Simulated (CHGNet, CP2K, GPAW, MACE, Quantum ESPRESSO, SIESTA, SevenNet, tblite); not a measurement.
## SIESTA runs on graphene/1T-TiSe2 heterobilayer (65 atoms)

How do the settings of SIESTA change the result for graphene/1T-TiSe2 heterobilayer (65 atoms)? A plane-wave run serves as the yardstick.

Main program and level: SIESTA 5.4.2; the method is named at each step.

**1. Set-up**

The cell holds 65 atoms: 38 C, 9 Ti and 18 Se. Its edges and angles: a = 10.671 Å, b = 10.671 Å, c = 18.460 Å, α = 90.0°, β = 90.0°, γ = 120.0°. 19 cells of graphene (a = 2.46 Å, strained -0.48 %) and 9 cells of 1T-TiSe2 (a = 3.54 Å, +0.48 %) on one hexagonal cell, twist 36.59 deg; facing planes 3.36 Å apart; 12 Å of vacuum; displaced by a Gaussian of 0.01 Å. Then every atom was moved at random, 0.03 Å r.m.s. a Cartesian component. Regions: layer 1, 38 atoms (38 C); layer 2, 27 atoms (9 Ti and 18 Se). Vacuum lies along c.

The yardstick, on the same geometry:

| Item | Value |
| --- | --- |
| method | Kohn-Sham DFT, PBE, SSSP efficiency 1.3.0 pseudopotentials, plane waves (Quantum ESPRESSO 7.5); sssp-pbe-1.3.0-efficiency, cutoffs 45/360 Ry, Γ point |
| r.m.s. force component | 1.707 eV/Å |
| longest force | 7.089 eV/Å |
| time | 6.9 min on 4 MPI ranks of Arm Neoverse V1, shared host |
| CPU time | 28 min |

**2. PBE, DZP, shift 0.01 Ry, mesh 500 Ry**

Method: Kohn-Sham DFT, PBE, PseudoDojo 0.4.1 norm-conserving pseudopotentials (converted to PSML), numerical atomic orbitals (DZP), diagonalisation.

The .psml files are PseudoDojo norm-conserving potentials that we converted to this format, checked against plane waves on the same files for H, C, O, Si, Ge and Ca alone.

Contents of input.fdf:

```
SystemLabel cell
NumberOfAtoms 65
NumberOfSpecies 3
%block ChemicalSpeciesLabel
  1 6 C
  2 22 Ti
  3 34 Se
%endblock ChemicalSpeciesLabel
LatticeConstant 1.0 Ang
%block LatticeVectors
  10.67140 0.00000 0.00000
  -5.33570 9.24170 0.00000
  0.00000 0.00000 18.46000
%endblock LatticeVectors
PAO.BasisSize DZP
PAO.EnergyShift 0.01 Ry
XC.Functional GGA
XC.Authors PBE
MeshCutoff 500 Ry
%block kgrid_Monkhorst_Pack
  1 0 0 0.0
  0 1 0 0.0
  0 0 1 0.0
%endblock kgrid_Monkhorst_Pack
SolutionMethod diagon
OccupationFunction FD
ElectronicTemperature 580 K
SCF.Mixer.Method Pulay
SCF.Mixer.Weight 0.05
SCF.Mixer.History 8
SCF.Mix Hamiltonian
MaxSCFIterations 300
SCF.DM.Tolerance 1e-04
SCF.H.Tolerance 1.0e-3 eV
WriteForces T
Write.HirshfeldPop T
Write.VoronoiPop T
Write.DM F
Write.H F
XML.Write F
AtomicCoordinatesFormat Fractional
%block AtomicCoordinatesAndAtomicSpecies
  0.24377 0.96188 0.32327 1
  0.23633 0.82963 0.32666 1
  0.19555 0.54717 0.32445 1
  0.17215 0.39943 0.32749 1
  0.34835 0.80632 0.32800 1
  0.33169 0.66707 0.32600 1
  0.51290 0.07246 0.32486 1
  0.49161 0.93665 0.32572 1
  0.13905 0.12873 0.32774 1
  0.11842 0.97903 0.32670 1
  0.29869 0.37780 0.32174 1
  0.27986 0.24092 0.32275 1
  0.45126 0.64302 0.32295 1
  0.44657 0.51346 0.32488 1
  0.61590 0.91518 0.32114 1
  0.59081 0.76641 0.32730 1
  0.40220 0.22769 0.32607 1
  0.38504 0.08797 0.32353 1
  0.56240 0.48595 0.32657 1
  0.53900 0.34365 0.32485 1
  0.71493 0.75205 0.32435 1
  0.69878 0.61270 0.32375 1
  0.87675 0.01838 0.32640 1
  0.85706 0.87730 0.32513 1
  0.67068 0.33389 0.32639 1
  0.65469 0.19629 0.32289 1
  0.83069 0.59581 0.32466 1
  0.80067 0.45182 0.32550 1
  0.98673 0.85897 0.32404 1
  0.96322 0.72214 0.32571 1
  0.77300 0.17994 0.32708 1
  0.75709 0.03521 0.32629 1
  0.92689 0.43711 0.32708 1
  0.91361 0.29081 0.32381 1
  0.09467 0.69814 0.32593 1
  0.07036 0.56224 0.32641 1
  0.03428 0.28189 0.32207 1
  0.01597 0.14386 0.32146 1
  0.41082 0.14846 0.59334 2
  0.53358 0.37621 0.67328 3
  0.64007 0.26178 0.50707 3
  0.42168 0.48442 0.59312 2
  0.52929 0.70252 0.67315 3
  0.64092 0.58595 0.50420 3
  0.41765 0.81297 0.59218 2
  0.52949 0.03599 0.67273 3
  0.64189 0.92404 0.50729 3
  0.74808 0.14528 0.58990 2
  0.85902 0.36446 0.67479 3
  0.96913 0.25516 0.50555 3
  0.75294 0.47966 0.59175 2
  0.86476 0.70175 0.67306 3
  0.98015 0.59029 0.50578 3
  0.74667 0.80495 0.59086 2
  0.86537 0.03794 0.67162 3
  0.97729 0.92770 0.50577 3
[... 5 atom lines left out ...]
  0.31273 0.59701 0.50500 3
  0.08257 0.81296 0.59041 2
  0.19725 0.03962 0.67297 3
  0.30794 0.92162 0.50894 3
%endblock AtomicCoordinatesAndAtomicSpecies
```

Started as:

```bash
$ OMP_NUM_THREADS=1 mpirun -np 2 siesta < input.fdf > output.txt
```

What it wrote:

```text
Version         : 5.4.2
reinit: System Name:
reinit: System Label: cell
initatom: Reading input for the pseudopotentials and atomic orbitals ----------
Species number:   1 Atomic number:    6 Label: C
Species number:   2 Atomic number:   22 Label: Ti
Species number:   3 Atomic number:   34 Label: Se
Ground state valence configuration (from tables):   2s02  2p02  3d00  4f00
Ground state valence configuration (from tables):   4s02  4p00  3d02  4f00
Ground state valence configuration (from tables):   4s02  4p04  4d00  4f00
---- Processing specs for species: C
GGA--PBE XC_GGA_X_PBE--XC_GGA_C_PBE pb
---- Processing specs for species: Ti
GGA--PBE XC_GGA_X_PBE--XC_GGA_C_PBE pb
Semicore shell(s) with  8 electrons included in the valence for Ti
---- Processing specs for species: Se
GGA--PBE XC_GGA_X_PBE--XC_GGA_C_PBE pb
Semicore shell(s) with 10 electrons included in the valence for Se
Semicore shell(s): 3s 3p
Fallback to non-perturbative polarization scheme for Ti
Please see the manual if this is not desired in principle
Semicore shell(s): 3d
Fallback to non-perturbative polarization scheme for Se
Please see the manual if this is not desired in principle
C pseudopotential only contains V_ls up to l=1 -- lmxkb reset.
Ti pseudopotential only contains V_ls up to l=2 -- lmxkb reset.
Se pseudopotential only contains V_ls up to l=2 -- lmxkb reset.
Using PAO.SplitTailNorm
%block ChemicalSpeciesLabel
    1    6 C                       # Species index, atomic number, species label
    2   22 Ti                      # Species index, atomic number, species label
    3   34 Se                      # Species index, atomic number, species label
%endblock ChemicalSpeciesLabel
%block PAO.Basis                 # Define Basis set
C                     2                    # Species label, number of l-shells
 n=2   0   2                         # n, l, Nzeta
   4.484      3.048
   1.000      1.000
 n=2   1   2 P   1                   # n, l, Nzeta, Polarization, NzetaPol
   5.436      3.692
[...]
Ti                    5                    # Species label, number of l-shells
 n=3   0   1                         # n, l, Nzeta
   2.839
   1.000
 n=4   0   2                         # n, l, Nzeta
[...]
3.183
[...]
Se                    4                    # Species label, number of l-shells
[...]
5.831      4.139
   1.000      1.000
 n=3   2   1                         # n, l, Nzeta
[...]
n=4   2   1                         # n, l, Nzeta
   5.831
   1.000
%endblock PAO.Basis
coor:   Atomic-coordinates input format  =     Fractional
siesta: System type = slab
initatomlists: Number of atoms, orbitals, and projectors:     65   989   790
siesta: ******************** Simulation parameters ****************************
Total number of electrons:   548.000000
Total ionic charge:   548.000000
 Kpoints in:            1 . Kpoints trimmed:            1
siesta: k-grid: Number of k-points = 1
siesta: k-points from Monkhorst-Pack grid
siesta: k-cutoff (effective) =     5.336 Ang
siesta: k-point supercell and displacements
siesta: k-grid:     1     0     0      0.000
siesta: k-grid:     0     1     0      0.000
siesta: k-grid:     0     0     1      0.000
                     ====================================
                        Single-point calculation
                     ====================================
outcell: Unit cell vectors (Ang):
       10.671400    0.000000    0.000000
       -5.335700    9.241700    0.000000
        0.000000    0.000000   18.460000
outcell: Cell vector modules (Ang)   :   10.671400   10.671397   18.460000
outcell: Cell angles (23,13,12) (deg):     90.0000     90.0000    120.0000
outcell: Cell volume (Ang**3)        :   1820.5599
Gamma-point calculation with multiply-connected orbital pairs
Gamma-point calculation with multiply-connected orbital pairs
Folding of H and S implicitly performed
Folding of H and S implicitly performed
new_DM -- step:     1
Initializing Density Matrix...
Attempting to read DM from file... Failed...
DM filled with atomic data:
InitMesh: MESH = 128 x 128 x 250 = 4096000
InitMesh: Mesh cutoff (required, used) =   500.000   506.896 Ry
stepf: Fermi-Dirac step function
        iscf     Eharris(eV)        E_KS(eV)     FreeEng(eV)     dDmax    Ef(eV) dHmax(eV)
   scf:    1   -79892.444199   -80059.009075   -80059.055847  1.857621 -3.895495 20.854617
   scf:    2   -80111.372193   -80086.910917   -80086.918912  0.068984 -3.913827 15.438275
   scf:    3   -80061.664088   -80112.949414   -80113.308995  0.426474 -5.130712  9.951133
[...]
scf:   24   -80126.700012   -80126.699997   -80127.104124  0.000063 -4.683321  0.001297
   scf:   25   -80126.700001   -80126.699999   -80127.104124  0.000014 -4.683401  0.000979
SCF Convergence by DM+H criterion
max |DM_out - DM_in|         :     0.0000140190
max |H_out - H_in|      (eV) :     0.0009788809
SCF cycle converged after 25 iterations
Using DM_out to compute the final energy and forces
siesta: E_KS(eV) =           -80126.7000
siesta: E_KS - E_eggbox =    -80126.7000
siesta: Atomic forces (eV/Ang):
     1   -0.529099    3.016333    0.506500
     2   -4.040753   -3.920255   -0.206481
     3   -0.522936   -3.498541    0.617365
[...]
64   -0.021530   -0.205531    0.703790
    65    0.064100    0.239181   -0.372377
----------------------------------------
   Tot    0.002283   -0.006152    0.003287
----------------------------------------
   Max    6.152970
   Res    1.876717    sqrt( Sum f_i^2 / 3N )
----------------------------------------
   Max    6.152970    constrained
Stress tensor Voigt[x,y,z,yz,xz,xy] (kbar):      -44.16      -49.43       -9.63        1.09       -0.61       -0.95
(Free)E + p*V (eV/cell)   -80088.0078
Target enthalpy (eV/cell)   -80127.1041
siesta: Program's energy decomposition (eV):
siesta: Ebs     =    -16013.371647
siesta: Eions   =     94853.763795
siesta: Ena     =      8422.678051
siesta: Ekin    =     48552.889524
siesta: Enl     =    -26148.373769
siesta: DEna    =       114.988572
siesta: DUscf   =        17.282756
siesta: Ex      =    -15279.192471
siesta: Ec      =      -953.208867
siesta: Exc     =    -16232.401339
siesta: Eharris =    -80126.700001
siesta: Etot    =    -80126.699999
siesta: FreeEng =    -80127.104124
siesta: Final energy (eV):
siesta:  Band Struct. =  -16013.371647
siesta:       Kinetic =   48552.889524
siesta:       Hartree =  143511.964061
siesta:         Exch. =  -15279.192471
siesta:         Corr. =    -953.208867
siesta:   Exch.-corr. =  -16232.401339
siesta:  Ion-electron = -338426.331684
siesta:       Ion-ion =   82467.179439
siesta:         Total =  -80126.699999
siesta:         Fermi =      -4.683401
siesta: Stress tensor (static) (eV/Ang**3):
siesta:    -0.027559   -0.000592   -0.000378
siesta:    -0.000592   -0.030855    0.000681
siesta:    -0.000378    0.000681   -0.006010
siesta: Cell volume =       1820.559856 Ang**3
siesta: Pressure (static):
siesta:                Solid            Molecule  Units
siesta:           0.00023389          0.00022041  Ry/Bohr**3
siesta:           0.02147490          0.02023667  eV/Ang**3
siesta:          34.40658957         32.42272186  kBar
    Orbital volume contribution        =          32.019153 eV
    (Free)E + p_basis*V_orbitals       =      -80095.084971 eV
    (Free)Eharris+ p_basis*V_orbitals  =      -80095.084973 eV
siesta: Electric dipole (a.u.)  =   -0.000000   -0.000000   -0.459206
siesta: Electric dipole (Debye) =   -0.000000   -0.000000   -1.167185
Hirshfeld Atomic Populations:
Atom #   charge [q] valence [e]  Species
     1     0.000745    3.999255  C
     2    -0.005470    4.005470  C
     3     0.001633    3.998367  C
[...]
39     0.100018   11.899982  Ti
    40    -0.049292   16.049292  Se
    41    -0.049361   16.049361  Se
    42     0.094659   11.905341  Ti
    43    -0.045144   16.045144  Se
[...]
45     0.096102   11.903898  Ti
[...]
--------------------
 Total    -0.000036
Voronoi Atomic Populations:
Atom #   charge [q] valence [e]  Species
[...]
37    -0.010542    4.010542  C
    38     0.007336    3.992664  C
[...]
60     0.120345   11.879655  Ti
[...]
63     0.119677   11.880323  Ti
    64    -0.055988   16.055988  Se
    65    -0.062713   16.062713  Se
--------------------
 Total    -0.000035
```

Banners, paths, timers and routine set-up lines are dropped from the logs unmarked, and long logs keep their key lines alone; longer cuts are marked.

Against the reference:

| Quantity | Value |
| --- | --- |
| r.m.s. force component | 1.877 eV/Å |
| r.m.s. difference of force components | 212.5 meV/Å |
| longest difference of force vectors | 804.1 meV/Å |
| force difference over r.m.s. force | 12.45 % |
| slope of forces against the reference's | 1.097 |
| correlation of force components | 0.9975 |

Length of the force difference by element (eV/Å):

```csv
element,atoms,mean,most
C,38,0.41,0.80
Se,18,0.26,0.36
Ti,9,0.049,0.078
```

Local excerpt of 10 atoms (numbers count through the whole input) about C34, which bears the longest force; x, y, z are measured from there.

```csv
atom,x,y,z,distance (Å),bonds,Hirshfeld charge (e),Fx,Fy,Fz (eV/Å)
C34,0.00,0.00,0.00,0.00,3,0.00,-5.07,5.71,0.51
C37,1.34,-0.08,-0.03,1.34,3,-0.01,2.12,-0.97,0.17
C31,-0.91,-1.02,0.06,1.37,3,0.00,2.87,-3.88,-0.59
C33,-0.64,1.35,0.06,1.50,3,0.01,1.60,-1.40,-0.48
C38,1.88,-1.36,-0.04,2.32,3,0.00,1.45,-1.38,0.93
C32,-0.31,-2.36,0.05,2.38,3,0.00,-2.97,0.88,-0.38
C4,2.18,1.00,0.07,2.40,3,0.00,2.86,2.88,-1.31
C26,-2.26,-0.87,-0.02,2.42,3,0.00,-1.96,-0.68,0.64
C36,0.22,2.51,0.05,2.52,3,-0.01,0.84,-3.11,-0.11
C28,-2.06,1.49,0.03,2.54,3,-0.01,4.88,3.64,0.30
```

Forces lie 12 % from the reference's.

**3. PBE, DZP, shift 0.005 Ry, mesh 500 Ry**

Method: Kohn-Sham DFT, PBE, PseudoDojo 0.4.1 norm-conserving pseudopotentials (converted to PSML), numerical atomic orbitals (DZP), diagonalisation.

input.fdf: that of step 2 with these lines changed.

```diff
@@ -15,3 +15,3 @@
 PAO.BasisSize DZP
-PAO.EnergyShift 0.01 Ry
+PAO.EnergyShift 0.005 Ry
 XC.Functional GGA
```

What it wrote:

```text
Version         : 5.4.2
reinit: System Name:
reinit: System Label: cell
initatom: Reading input for the pseudopotentials and atomic orbitals ----------
Species number:   1 Atomic number:    6 Label: C
Species number:   2 Atomic number:   22 Label: Ti
Species number:   3 Atomic number:   34 Label: Se
Ground state valence configuration (from tables):   2s02  2p02  3d00  4f00
[... lines left out ...]
SCF Convergence by DM+H criterion
[... lines left out ...]
SCF cycle converged after 27 iterations
[... lines left out ...]
   Max    6.165549
[... lines left out ...]
   Max    6.165549    constrained
Stress tensor Voigt[x,y,z,yz,xz,xy] (kbar):      -50.39      -55.89      -13.79        1.09       -0.63       -1.00
[... lines left out ...]
siesta: FreeEng =    -80140.939541
[... lines left out ...]
siesta:         Fermi =      -5.164471
[... lines left out ...]
siesta:          40.02273636         36.81078006  kBar
[... lines left out ...]
siesta: Electric dipole (Debye) =    0.000000    0.000000   -1.042166
Hirshfeld Atomic Populations:
Atom #   charge [q] valence [e]  Species
     1    -0.000375    4.000375  C
     2    -0.007768    4.007768  C
     3     0.000376    3.999624  C
[...]
39     0.114417   11.885583  Ti
    40    -0.056348   16.056348  Se
    41    -0.050690   16.050690  Se
    42     0.108352   11.891648  Ti
    43    -0.052895   16.052895  Se
[...]
45     0.109510   11.890490  Ti
[...]
--------------------
 Total     0.000009
Voronoi Atomic Populations:
Atom #   charge [q] valence [e]  Species
[...]
37    -0.013710    4.013710  C
    38     0.007683    3.992317  C
[...]
60     0.141495   11.858505  Ti
[...]
63     0.140946   11.859054  Ti
    64    -0.066908   16.066908  Se
    65    -0.075736   16.075736  Se
--------------------
 Total     0.000009
```

Against the reference:

| Item | Value |
| --- | --- |
| r.m.s. force component | 1.885 eV/Å |
| r.m.s. difference of force components | 228.8 meV/Å |
| longest difference of force vectors | 830.4 meV/Å |
| force difference over r.m.s. force | 13.41 % |
| slope of forces against the reference's | 1.101 |
| correlation of force components | 0.9968 |

Against the first run (12 %), the force difference from the reference is 13 %.

(Part 1 of 2 ends here.)

[Also dropped from logs without a mark: logging warnings of Python, and SIESTA's first energy breakdown and zero terms.]

[Logs are printed without paths, hosts, clocks, repeated set-up lines and the standing remarks that a program may print on its own settings, such as how far it seeks lower states.]

[Hosts, paths, dates, database ids (printed as entryN), source tags and the programs' standing remarks are cut or masked in the printed files.]
